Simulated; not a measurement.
**Phonons of Au-Al-Au stack of (100) layers**

Question: is the lattice of Au-Al-Au stack of (100) layers stable, and if so, what are its coupling constant and resistivity?

Main program and level: unnamed code; DFT PBEsol, scalar-relativistic, plane waves, PAW; PAW set soft_1.

### Step 1. Starting point

The cell holds 3 atoms: 2 Au and 1 Al. Cell: a = 2.864 Å, b = 2.864 Å, c = 15.050 Å, α = 90.0°, β = 90.0°, γ = 90.0°. Vacuum lies along c.

### Step 2. Rough relaxation

The start is far from rest, so a relaxation with loose thresholds does the first part.

Contents of input.yaml:

```yaml
crystal:
  lattice:
    - [2.86378, 0.0, 0.0]
    - [0.0, 2.86378, 0.0]
    - [0.0, 0.0, 15.05]
  atoms:
    - { symbol: Au, position: [0.0, 0.0, 0.3654485] }
    - { symbol: Al, position: [0.5, 0.5, 0.5] }
    - { symbol: Au, position: [0.0, 0.0, 0.6345515] }
  periodic: [true, true, false]
kpoints:
  mp_grid: { grid: [8, 8, 1] }
hamiltonian:
  xc: pbesol
  pseudopotentials: { kind: paw, paw: { folder: soft_1 }, xc_functional: pbe }
scf:
  occupations: { method: gaussian, width: 0.1 }
output:
  forces: true
  stress: true
  eigenvalues: true
relax:
  adjacent_minimum: "off"
  f_tol: 0.05
  max_steps: 80
  cell: { stress_2d_tol: 0.02 }
```

Command:

```
> dft run input.yaml --threads 8 --pin off --max-ram 20480MiB --backend cpu --events-out ev --progress --plain --runs-dir out
```

Numbers of over 12 decimals in the logs are rounded to 6 here.

Log:

```text
Warning: crystal.periodic: the lattice vector that does not repeat stood 0.000° off the slab's normal, 15.050 Å along it as the deck builds it. The run solves the slab on a vector along the normal, 31.900 Å long, with every atom where it was (on the deck's vector they left 11.00 Å outside them, and the widest stretch free of ions among them is 2.03 Å). A fractional position that the run reports is one of the run's ce [...]
The last accepted step is kept in <dir> (removed where the run ends without a failure and the disk answers)
crystal.periodic: the lattice vector that does not repeat stood 0.000° off the slab's normal, 15.050 Å along it as the deck builds it. The run solves the slab on a vector along the normal, 31.900 Å long, with every atom where it was (on the deck's vector they left 11.00 Å outside them, and the widest stretch free of ions among them is 2.03 Å). A fractional position that the run reports is one of the run's cell, which [...]
Engine: dft, aarch64-unknown-linux-gnu
Pseudopotentials: kind: paw
Pseudopotential: Au, paw, valence charge 19, recommended cutoff 420 eV (normal), soft_1/Au.paw
Pseudopotential: Al, paw, valence charge 3, recommended cutoff 420 eV (normal), soft_1/Al.paw
Functional definition: PBEsol
  exchange = pbesol_x
  correlation = pbesol_c
Crystal: 3 atoms, lattice volume = 261.619 Å³
Basis set: ecut = 420 eV, 5135 PW (Γ), exchange–correlation on 40×40×432 points (8 copies of the dense FFT grid, shifted against one another)
Bands: 25, of which v1, the nominal top of the filled ones, is band 21 counted from 1 (20 counted from 0)
Symmetry: 16 space group operations
Space group: P4/mmm (ITA 123), of the structure as read, at distance tolerance 6.4e-5 Å
k-points: 15 of 64
Non-local potential: Au, projectors of the file, l = 0: 3, l = 1: 2, l = 2: 2, l = 3: 1
Non-local potential: Al, projectors of the file, l = 0: 2, l = 1: 2, l = 2: 1
PAW form: soft (Blöchl's): semilocal exchange-correlation on the pseudo side does not see the compensation charge
PAW frozen core: Au, regenerated for the run's functional, and the local potential with it (the file was generated under x = pbe(κ = 0.804, μ = 0.219515), c = pbe(β = 0.066725))
PAW frozen core: Al, regenerated for the run's functional, and the local potential with it (the file was generated under x = pbe(κ = 0.804, μ = 0.219515), c = pbe(β = 0.066725))
PAW one-centre angular grid: Au, 590 points (default); XC on 64 Gauss nodes
PAW one-centre angular grid: Al, 110 points (default); XC on 64 Gauss nodes
Initial density: superposition of atomic densities (neutral atoms: chi_scale 0, normalization atom)
Initial wavefunctions: pseudopotential atomic-orbital guess
Functional: x = pbesol(κ = 0.804, μ = 0.123457), c = pbesol(β = 0.046)
SCF iter   1: F=—  HF=-26543.051137 eV  |F-HF|=—  |Δ(HF+E_count)|=         —  Δρ=3.68e-2  dr2=5.98e0  ethr=3.10e-3  ⟨swp⟩=14.0  Hψ=3023  notcnv=0
preconditioner: auto → LDOS  [metal: Δε(μ)=0.045 eV  Ē_g=7.046 eV  σ=0.100 eV  W_gap=0.25  n_scr=20 (ndim 8)  ℏωp=11.5 eV  f_vac=0.746  D(μ)=2.50/eV (n_scr^D=12)  β→1.0]
SCF iter   2: F=—  HF=-26542.124669 eV  |F-HF|=—  |Δ(HF+E_count)|=   9.26e-1  Δρ=1.94e-2  dr2=1.04e0  ethr=3.10e-3  ⟨swp⟩=3.7  Hψ=1115  notcnv=0  defer=5
SCF iter   3: F=—  HF=-26541.776193 eV  |F-HF|=—  |Δ(HF+E_count)|=   3.48e-1  Δρ=3.20e-3  dr2=5.00e-2  ethr=2.53e-3  ⟨swp⟩=3.2  Hψ=917  notcnv=0  defer=5
SCF iter   4: F=—  HF=-26541.781784 eV  |F-HF|=—  |Δ(HF+E_count)|=   5.59e-3  Δρ=1.23e-3  dr2=4.71e-3  ethr=1.22e-4  ⟨swp⟩=3.2  Hψ=824  notcnv=0  defer=5
SCF iter   5: F=—  HF=-26541.780989 eV  |F-HF|=—  |Δ(HF+E_count)|=   7.95e-4  Δρ=5.86e-4  dr2=2.50e-3  ethr=1.15e-5  ⟨swp⟩=4.3  Hψ=1029  notcnv=0  defer=5
SCF iter   6: F=—  HF=-26541.780627 eV  |F-HF|=—  |Δ(HF+E_count)|=   3.62e-4  Δρ=2.02e-4  dr2=1.77e-4  ethr=6.10e-6  ⟨swp⟩=2.9  Hψ=617  notcnv=0  defer=5
SCF iter   7: F=—  HF=-26541.780616 eV  |F-HF|=—  |Δ(HF+E_count)|=   1.08e-5  Δρ=4.04e-5  dr2=2.73e-6  ethr=4.31e-7  ⟨swp⟩=3.3  Hψ=821  notcnv=0  defer=5
SCF iter   8: F=—  HF=-26541.780622 eV  |F-HF|=—  |Δ(HF+E_count)|=   6.34e-6  Δρ=1.76e-5  dr2=1.28e-6  ethr=6.66e-9  ⟨swp⟩=3.6  Hψ=935  notcnv=0  defer=5
iter 9 did not close the SCF: its close was put off until two iterations running show no level that it waits for move by more than its bar (scf_convergence_deferred on its scf_iter line)
SCF iter   9: F=-26541.780622 eV  HF=-26541.780622 eV  |F-HF|=3.96e-9  |Δ(HF+E_count)|=   1.18e-7  Δρ=5.37e-6  dr2=9.00e-8  ethr=2.44e-10  ⟨swp⟩=13.1  Hψ=2781  notcnv=0
iter 10 did not close the SCF: its close was put off until two iterations running show no level that it waits for move by more than its bar (scf_convergence_deferred on its scf_iter line)
SCF iter  10: F=-26541.780622 eV  HF=-26541.780622 eV  |F-HF|=4.61e-9  |Δ(HF+E_count)|=   4.89e-8  Δρ=9.18e-7  dr2=3.29e-9  ethr=2.19e-10  ⟨swp⟩=5.5  Hψ=1943  notcnv=0
SCF iter  11: F=-26541.780622 eV  HF=-26541.780622 eV  |F-HF|=7.75e-10  |Δ(HF+E_count)|=   5.62e-9  Δρ=2.85e-7  dr2=2.56e-10  ethr=8.04e-12  ⟨swp⟩=3.6  Hψ=1455  notcnv=0
SCF 1 converged in 11 iterations: F = -26541.780622 eV  dr2 = 2.56e-10
  greatest PAW one-centre occupation: 1.000 electrons in one spin orbital (limit 2), on the Au atom at site 2 (counted from 0), in its partial waves of l = 0
relax step   1: F+E_penalty+E_count = -26541.78062233 eV  Δ(F+E_penalty+E_count) = +0.000e0 eV  max|allowed force component| = 1.105e0 eV/Å  Δτ_max = 0.0000 Å  P = -6.735 N/m  Ω = 261.619 Å³  fix = [c, alpha, beta]  reactions: c +0.000 N/m  (11 SCF iters, dr2 threshold 1.00e-7 eV, accepted)
Crystal: 3 atoms, lattice volume = 254.524 Å³
Basis set: ecut = 420 eV, 5023 PW (Γ), exchange–correlation on 40×40×432 points (8 copies of the dense FFT grid, shifted against one another)
Initial density: handed on by an earlier stage of this run
Initial wavefunctions: those handed on with the density
iter 1 solved again at ethr=8.56e-4 eV; its pass at ethr=3.10e-3 eV (dr2=3.51e-1 eV) is discarded
SCF iter   1: F=—  HF=-26542.246816 eV  |F-HF|=—  |Δ(HF+E_count)|=         —  Δρ=1.09e-2  dr2=3.56e-1  ethr=8.56e-4  ⟨swp⟩=1.5  Hψ=2959  notcnv=0
preconditioner: auto → LDOS  [insulator: Δε(μ)=0.163 eV  Ē_g=8.141 eV  σ=0.100 eV  W_gap=0.60  n_scr=20 (ndim 8)  ℏωp=11.6 eV  f_vac=0.756  D(μ)=1.69/eV (n_scr^D=10)  ε∞_Penn≈3.0  β→1.0]
SCF iter   2: F=—  HF=-26542.198061 eV  |F-HF|=—  |Δ(HF+E_count)|=   4.88e-2  Δρ=7.24e-3  dr2=3.35e-1  ethr=8.56e-4  ⟨swp⟩=4.3  Hψ=976  notcnv=0
[...]
SCF iter   6: F=—  HF=-26542.173068 eV  |F-HF|=—  |Δ(HF+E_count)|=   3.92e-7  Δρ=4.76e-5  dr2=5.42e-6  ethr=1.72e-7  ⟨swp⟩=3.6  Hψ=806  notcnv=0  defer=3
SCF iter   7: F=—  HF=-26542.173071 eV  |F-HF|=—  |Δ(HF+E_count)|=   2.95e-6  Δρ=1.24e-5  dr2=4.35e-7  ethr=1.32e-8  ⟨swp⟩=3.4  Hψ=853  notcnv=0  defer=3
iter 8 did not close the SCF: its close was put off until two iterations running show no level that it waits for move by more than its bar (scf_convergence_deferred on its scf_iter line)
SCF iter   8: F=-26542.173072 eV  HF=-26542.173072 eV  |F-HF|=1.96e-8  |Δ(HF+E_count)|=   1.07e-6  Δρ=2.52e-6  dr2=4.75e-8  ethr=7.32e-10  ⟨swp⟩=14.4  Hψ=2358  notcnv=0
iter 9 did not close the SCF: its close was put off until two iterations running show no level that it waits for move by more than its bar (scf_convergence_deferred on its scf_iter line)
SCF iter   9: F=-26542.173072 eV  HF=-26542.173072 eV  |F-HF|=3.15e-8  |Δ(HF+E_count)|=   4.49e-9  Δρ=9.80e-7  dr2=2.10e-9  ethr=1.16e-10  ⟨swp⟩=4.5  Hψ=1527  notcnv=0
SCF iter  10: F=-26542.173072 eV  HF=-26542.173072 eV  |F-HF|=2.16e-9  |Δ(HF+E_count)|=   2.99e-8  Δρ=2.19e-7  dr2=4.93e-11  ethr=5.11e-12  ⟨swp⟩=3.9  Hψ=1353  notcnv=0
SCF 3 converged in 10 iterations: F = -26542.173072 eV  dr2 = 4.93e-11
relax step   3: F+E_penalty+E_count = -26542.17307184 eV  Δ(F+E_penalty+E_count) = -3.032e-2 eV  max|allowed force component| = 1.282e-1 eV/Å  Δτ_max = 0.1174 Å  P = +2.058 N/m  Ω = 257.105 Å³  energy of the carried Pulay correction = +2.281e-4 eV  fix = [c, alpha, beta]  reactions: c +0.000 N/m  (10 SCF iters, dr2 threshold 3.00e-7 eV, accepted)
[...]
relax step   4: F+E_penalty+E_count = -26542.18367938 eV  Δ(F+E_penalty+E_count) = -1.061e-2 eV  max|allowed force component| = 4.987e-3 eV/Å  Δτ_max = 0.0065 Å  P = +0.519 N/m  Ω = 261.770 Å³  energy of the carried Pulay correction = -7.562e-6 eV  fix = [c, alpha, beta]  reactions: c +0.000 N/m  (9 SCF iters, dr2 threshold 3.00e-7 eV, accepted)
[...]
relax step   5: F+E_penalty+E_count = -26542.18555962 eV  Δ(F+E_penalty+E_count) = -1.880e-3 eV  max|allowed force component| = 8.448e-3 eV/Å  Δτ_max = 0.0263 Å  P = +0.014 N/m  Ω = 265.761 Å³  energy of the carried Pulay correction = -2.058e-4 eV  fix = [c, alpha, beta]  reactions: c +0.000 N/m  (9 SCF iters, dr2 threshold 3.00e-7 eV, accepted)
Initial wavefunctions: pseudopotential atomic-orbital guess (no wavefunctions were taken with the density)
iter 1 solved again at ethr=4.56e-7 eV; its pass at ethr=3.10e-3 eV (dr2=1.87e-4 eV) is discarded
SCF iter   1: F=—  HF=-26542.185297 eV  |F-HF|=—  |Δ(HF+E_count)|=         —  Δρ=3.15e-5  dr2=1.52e-7  ethr=4.56e-7  ⟨swp⟩=5.7  Hψ=4668  notcnv=0
eigensolver tolerance schedule: the retry pair's looser diagonalisation over-reported the residual by 1228.43 of it (diagonalisation noise at 0.22 of the residual, at the tolerance the schedule requests for it); recorded, not acted on — ethr = c·dr2/N_el stays at c = 1.0e-1
preconditioner: auto → LDOS  [insulator: Δε(μ)=0.122 eV  Ē_g=8.549 eV  σ=0.100 eV  W_gap=0.61  n_scr=20 (ndim 8)  ℏωp=11.4 eV  f_vac=0.765  D(μ)=1.38/eV (n_scr^D=8)  ε∞_Penn≈2.8  β→1.0]
SCF iter   2: F=—  HF=-26542.185774 eV  |F-HF|=—  |Δ(HF+E_count)|=   4.77e-4  Δρ=3.90e-6  dr2=5.51e-8  ethr=3.71e-10  ⟨swp⟩=5.3  Hψ=1381  notcnv=0
SCF iter   3: F=—  HF=-26542.185772 eV  |F-HF|=—  |Δ(HF+E_count)|=   2.36e-6  Δρ=1.89e-6  dr2=1.13e-8  ethr=1.34e-10  ⟨swp⟩=4.1  Hψ=932  notcnv=0
SCF iter   4: F=—  HF=-26542.185773 eV  |F-HF|=—  |Δ(HF+E_count)|=   1.71e-6  Δρ=3.60e-7  dr2=4.95e-10  ethr=2.76e-11  ⟨swp⟩=3.5  Hψ=824  notcnv=0
SCF iter   5: F=—  HF=-26542.185774 eV  |F-HF|=—  |Δ(HF+E_count)|=   5.37e-7  Δρ=1.55e-7  dr2=1.16e-10  ethr=1.21e-12  ⟨swp⟩=3.7  Hψ=843  notcnv=0
SCF iter   6: F=—  HF=-26542.185774 eV  |F-HF|=—  |Δ(HF+E_count)|=   9.65e-8  Δρ=4.24e-8  dr2=6.35e-12  ethr=1.00e-12  ⟨swp⟩=2.0  Hψ=451  notcnv=0
iter 7 met the thresholds in force, and the SCF goes on: an eigenvalue changes by 2.80 meV, over its tolerance of 1.00 meV (output.eigenvalues, Limitations)
SCF iter   7: F=-26542.185774 eV  HF=-26542.185774 eV  |F-HF|=2.70e-9  |Δ(HF+E_count)|=   2.19e-9  Δρ=1.84e-8  dr2=1.36e-12  ethr=1.00e-12  ⟨swp⟩=16.1  Hψ=2829  notcnv=0
SCF iter   8: F=-26542.185774 eV  HF=-26542.185774 eV  |F-HF|=1.24e-10  |Δ(HF+E_count)|=   2.63e-9  Δρ=7.13e-9  dr2=2.37e-13  ethr=1.00e-12  ⟨swp⟩=7.2  Hψ=2107  notcnv=0
SCF 6 converged in 8 iterations: F = -26542.185774 eV  dr2 = 2.37e-13
relax step   6: F+E_penalty+E_count = -26542.18577411 eV  Δ(F+E_penalty+E_count) = -2.145e-4 eV  max|allowed force component| = 8.450e-3 eV/Å  Δτ_max = 0.0000 Å  P = +0.015 N/m  Ω = 265.761 Å³  fix = [c, alpha, beta]  reactions: c +0.000 N/m  stress off target by 1.50e-2 N/m on what of the cell is left free  SCF on the basis re-selected at this cell (its energy is not comparable with the rows above)  (8 SCF iters)
basis re-selected at this cell: Δ(F+E_penalty+E_count) = -2.145e-4 eV, ΔP = +0.001 N/m vs the last step (what re-selecting the basis moved, of the pressure what is left beyond the Pulay correction that the steps carried, after the strain that the cell walked since its last selection, with what the two solves' SCF thresholds leave and, on support functions, any second-order correction that the steps lacked; it is no m [...]
SCF converged after 8 iterations
an eigenvalue changed by more than its tolerance at an iteration that met the thresholds in force, so the SCF went on 1 time: the last check found none over its tolerance
Free energy (F): -26542.185774 eV
Harris-Foulkes:  -26542.185774 eV  (|F-HF|=1.24e-10)
Internal energy: -26542.178876 eV  (E = F + TS)
E sigma→0 (E₀):  -26542.182325 eV
Entropy (-TS):   -0.006898 eV (-2.299 meV/atom)
Fermi energy:    -4.810656 eV
--- Per-component energies (eV) ---
  E_band       = -1438.761424
  E_kinetic    = 1179.513864
  E_local      = -115001.257659  (includes V_loc(G=0)·N_el)
  E_nonlocal   = 209.909309
  E_hartree    = 56761.920090
  E_xc         = -466.124066
  E_vxc        = -552.060661  (∫ρ·V_xc dr)
  E_paw        = -19636.303127  (= ΣΔE_a)
  E_vpaw       = -798.709564  (= ΣTr[D̂ρ^β])
  E_aug_tail   = 0.003179  (compensation charges beyond the density's cutoff)
  E_ewald      = 50409.521342
  E_core_change = 0.638193  (= ΣΔE_core)
  E_smearing   = -0.006898  (= −TS)
  E_closure    = -0.000000  (closes the sum)
  Σ components = -26542.185774   (vs F -26542.185774, Δ=0.00e0)
--- Forces (eV/Å), atoms counted from 1 ---
  atom   1  Au     0.00000000     0.00000000    -0.00844955
  atom   2  Al    -0.00000000    -0.00000000     0.00000000
  atom   3  Au    -0.00000000     0.00000000     0.00844955
  max |Σ_I F_I| component: 5.52e-30 eV/Å
--- 2D stress c σ (N/m, compression-positive) ---
        0.015017       0.000000       0.000000
        0.000000       0.015017       0.000000
        0.000000       0.000000       0.000000
  P = ½ c Tr σ = 0.0150 N/m
--- Band table (eV; the first three rows and the last of 15) ---
  k-point 0: bands = [... 17 lower, -8.7950, -8.2255, -8.1911, -6.6240, -3.7788, -0.2528 (-0.2641°), -0.0273, 0.7083]
  k-point 1: bands = [... 17 lower, -8.7715, -8.4203, -8.3819, -6.1659, -3.2736, -0.1252 (-0.1264°), 0.0685, 0.2657]
  k-point 2: bands = [... 17 lower, -8.8320, -8.6718, -8.6390, -5.2225, -2.6593, -2.0724, 0.8123, 0.8282]
  k-point 14: bands = [... 17 lower, -7.1969, -4.8705, -4.8705, -3.3899, -2.4735, -2.0257, -2.0257, -0.1140]
  ° read free of the cell's end (the report's vacuum.weakly_bound_levels)
--- Relaxed structure (5 steps of the walk, 5 accepted, 1 SCFs on fresh bases) ---
  F+E_penalty+E_count = -26542.18577411 eV   max|allowed force component| = 8.450e-3 eV/Å   (the final SCF, on the basis selected at the relaxed cell)
  cell:  # Å, volume = 265.7608 Å³
    - [2.886357, 0.0, 0.0]
    - [0.0, 2.886357, 0.0]
    - [0.0, 0.0, 31.900000]
  atoms:
    - { symbol: Au, position: [0, 0, 0.183312] }
    - { symbol: Al, position: [0.500000, 0.500000, 0.235893] }
    - { symbol: Au, position: [0, 0, 0.288475] }
```

Run time: 10 s. Hardware: 8 threads of Arm Neoverse V2, shared host; peak memory 0.7 GiB.

Step by step:

```tsv
step	energy less that of the first step (eV)	largest force component (eV/Å)	volume (Å³)
1	0.0000	1.1051	261.62
2	-0.3621	0.3464	254.52
3	-0.3925	0.1282	257.11
4	-0.4031	0.0050	261.77
5	-0.4049	0.0084	265.76
6*	-0.4052	0.0084	265.76
```

Relaxation steps marked * repeat the geometry before them on a plane-wave basis chosen anew for their cell, so energy and pressure can jump there.

The run keeps the 16 symmetry operations that it works with, so distortions that break them were not tested.

```tsv
cell as run	before	after	change
a (Å)	2.864	2.886	+0.8 %
b (Å)	2.864	2.886	+0.8 %
```

The atoms that moved most (Å, along periodic axes as changes of fractional coordinates times the final cell, across vacuum about the mean position):

```tsv
atom	dx	dy	dz	length
Au3	0.000	0.000	-0.348	0.348
Au1	0.000	0.000	0.348	0.348
```

The relaxed structure:

```xyz
3
Lattice="2.8864 0.0000 0.0000 0.0000 2.8864 0.0000 0.0000 0.0000 31.9000" Properties=species:S:1:pos:R:3
Au    0.0000    0.0000    5.8476
Al    1.4432    1.4432    7.5250
Au    0.0000    0.0000    9.2024
```

This step gave:

```
metallic on mesh  : yes
gap on the k-mesh : 0 eV
```

The relaxation ends with a largest force component of 0.0084 eV/Å.

### Step 3. Relaxation

Lattice constant and positions set the bands and the force constants, so the cell is relaxed first.

input.yaml, the sections that differ from step 2:

```yaml
crystal:
  lattice:
    - [2.886357313, 0.0, 0.0]
    - [0.0, 2.886357313, 0.0]
    - [0.0, 0.0, 31.9000003]
  atoms:
    - { symbol: Au, position: [0.0, 0.0, 0.1833116416] }
    - { symbol: Al, position: [0.5, 0.5, 0.2358934147] }
    - { symbol: Au, position: [0.0, 0.0, 0.2884751878] }
  periodic: [true, true, false]
kpoints:
  mp_grid: { grid: [10, 10, 1] }
output:
  forces: true
  stress: true
  eigenvalues: true
  write_density: true
  write_potential: true
  elf: true
  volumetric_format: npy
relax:
  adjacent_minimum: "off"
  f_tol: 0.005
  max_steps: 80
  cell: { stress_2d_tol: 0.02 }
# hamiltonian, scf: as in step 2
```

Log:

```text
[the first part of the log is left out]
  E_vpaw       = -798.729782  (= ΣTr[D̂ρ^β])
  E_aug_tail   = 0.003179  (compensation charges beyond the density's cutoff)
  E_ewald      = 50347.484044
  E_core_change = 0.638193  (= ΣΔE_core)
  E_smearing   = -0.008685  (= −TS)
  E_closure    = 0.000000  (closes the sum)
  Σ components = -26542.192932   (vs F -26542.192932, Δ=0.00e0)
--- Forces (eV/Å), atoms counted from 1 ---
  atom   1  Au     0.00000000     0.00000000     0.00012041
  atom   2  Al    -0.00000000     0.00000000     0.00000000
  atom   3  Au     0.00000000     0.00000000    -0.00012041
  max |Σ_I F_I| component: 1.58e-30 eV/Å
--- 2D stress c σ (N/m, compression-positive) ---
        0.000799       0.000000       0.000000
        0.000000       0.000799       0.000000
        0.000000       0.000000       0.000000
  P = ½ c Tr σ = 0.0008 N/m
--- Band table (eV; the first three rows and the last of 21) ---
[...]
° read free of the cell's end (the report's vacuum.weakly_bound_levels)
--- Relaxed structure (3 steps of the walk, 3 accepted, 1 SCFs on fresh bases) ---
[...]
cell:  # Å, volume = 265.9975 Å³
    - [2.887642, 0, 0.0]
    - [0, 2.887642, 0.0]
    - [0.0, 0.0, 31.9000003]
  atoms:
    - { symbol: Au, position: [0, 0, 0.183263] }
    - { symbol: Al, position: [0.5, 0.5, 0.235893] }
    - { symbol: Au, position: [0, 0, 0.288524] }
```

The job ended after 8.7 s (8 threads; peak memory 0.75 GiB; 61 s of CPU time).

Little changed from the start: no atom moved by 0.005 Å and no cell edge by 0.1 %.

Electrostatic potential energy in the ca plane at fractional y = 0.000, with atoms of Au within 0.2 Å of it. With pseudopotentials it is smooth inside the atoms' cores, unlike the true potential.

Values in eV, 5 rows by 16 columns, each cell a mean:
```
  0   0   0   0  -4 -43 -40  -5 -26 -50 -11   0   0   0   0   0
  0   0   0   0  -2 -15 -14  -5  -9 -19  -3   0   0   0   0   0
  0   0   0   0  -1  -5  -6  -6  -5  -6  -2   0   0   0   0   0
  0   0   0   0  -2 -25 -23  -5 -14 -32  -5   0   0   0   0   0
  0   0   0   0  -4 -46 -43  -5 -30 -53 -13  -1   0   0   0   0
```
Columns run along c (16.0 Å, from fractional 0.00 to 0.50 of the cell; values clipped at the 3rd and 97th percentile), rows up along a (2.9 Å). Atoms in or near the plane, at fractional coordinates: Au at (0.18, 0.00), Au at (0.29, 0.00).

Valence density in the ca plane at fractional y = 0.000, with atoms of Au within 0.2 Å of it. It is the smooth field of the valence electrons, not physical close to the nuclei.

Ten steps, logarithmic in the rise over the least value, from '0' (0 e/Å³) to '9' (14 e/Å³), each cell a mean:
```
00000000000013689863213689973100000000000000
00000000000012467642112467752100000000000000
00000000000001234322112234421000000000000000
00000000000001122221111222211000000000000000
00000000000001223322112223321000000000000000
00000000000002356532112356532000000000000000
00000000000013688753112578863100000000000000
00000000000013799963213689973100000000000000
```
Columns run along c (16.0 Å, from fractional 0.00 to 0.50 of the cell), rows up along a (2.9 Å). Atoms in or near the plane, at fractional coordinates: Au at (0.18, 0.00), Au at (0.29, 0.00).

ELF in the ca plane at fractional y = 0.000, with atoms of Au within 0.2 Å of it. It is the smooth field of the valence electrons, not physical close to the nuclei.

Values, 5 rows by 16 columns, each cell a mean:
```
0.00 0.00 0.00 0.05 0.24 0.52 0.49 0.25 0.40 0.58 0.32 0.10 0.01 0.00 0.00 0.00
0.00 0.00 0.00 0.04 0.18 0.33 0.33 0.35 0.33 0.34 0.23 0.07 0.01 0.00 0.00 0.00
0.00 0.00 0.00 0.03 0.16 0.27 0.29 0.39 0.33 0.27 0.21 0.06 0.01 0.00 0.00 0.00
0.00 0.00 0.00 0.04 0.20 0.39 0.37 0.31 0.35 0.42 0.26 0.08 0.01 0.00 0.00 0.00
0.00 0.00 0.00 0.06 0.26 0.58 0.54 0.23 0.42 0.65 0.35 0.10 0.01 0.00 0.00 0.00
```
Columns run along c (16.0 Å, from fractional 0.00 to 0.50 of the cell), rows up along a (2.9 Å). Atoms in or near the plane, at fractional coordinates: Au at (0.18, 0.00), Au at (0.29, 0.00).

(Part 1 of 3 ends here.)

[Logs are printed without paths, hosts, clocks, repeated set-up lines and the standing remarks that a program may print on its own settings, such as how far it seeks lower states.]

[Hosts, paths, dates, database ids (printed as entryN), source tags and the programs' standing remarks are cut or masked in the printed files.]
